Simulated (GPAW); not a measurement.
Records of electronic-structure calculations.

```
! title: A Ag chain with two Mg atoms in line: relaxation, then transmission at several levels
! method: GPAW LCAO, PAW setups; Landauer transmission from Green's functions with principal layers (ASE), zero bias (and 2 further levels or steps)
! program: GPAW 26.7.0
! settings of one run: DZP basis, PBE, grid spacing 0.2 Å, smearing width 0.1 eV, energies (-2, 2, 0.025) eV, broadening 0.0001 eV, 1×1×2 SCF mesh, 11 k-points along the leads, period 10.64 Å, temperature 300 K, bias (0.1, 0.2, 0.5, 1, 1.5, 2) V
! cost: 7 runs, 13 min in all on 1 thread of Arm Neoverse V1, shared host (the runs of this entry)
! notes: The leads kept an estimated spacing and the cell its length, so the junction may be under some tension or compression. The geometry comes from the orbital basis, which tends to overbind, and kept the symmetry of the start, so a structure of lower symmetry may lie lower. The currents use the zero-bias T(E) throughout, which holds only while the bias is small against the distance to the nearest feature.
! conductance: 0.951 G₀
! transmission at the Fermi level, mean of the spins: 0.952
! thermopower: about 0 (under 1.5 μV/K)
! open channels of the lead there: 1
CELL_PARAMETERS angstrom
9.00000 0.00000 0.00000
0.00000 9.00000 0.00000
0.00000 0.00000 43.12840
ATOMIC_POSITIONS crystal
Ag 0.50000 0.50000 0.03084
Ag 0.50000 0.50000 0.09251
Ag 0.50000 0.50000 0.15419
Ag 0.50000 0.50000 0.21587
Ag 0.50000 0.50000 0.27754
Ag 0.50000 0.50000 0.33922
Ag 0.50000 0.50000 0.40203
Mg 0.50000 0.50000 0.46363
Mg 0.50000 0.50000 0.53637
Ag 0.50000 0.50000 0.59797
Ag 0.50000 0.50000 0.66078
Ag 0.50000 0.50000 0.72246
Ag 0.50000 0.50000 0.78413
Ag 0.50000 0.50000 0.84581
Ag 0.50000 0.50000 0.90749
Ag 0.50000 0.50000 0.96916
```

[Logs are printed without paths, hosts, clocks, repeated set-up lines and the standing remarks that a program may print on its own settings, such as how far it seeks lower states.]

[Hosts, paths, dates, database ids (printed as entryN), source tags and the programs' standing remarks are cut or masked in the printed files.]
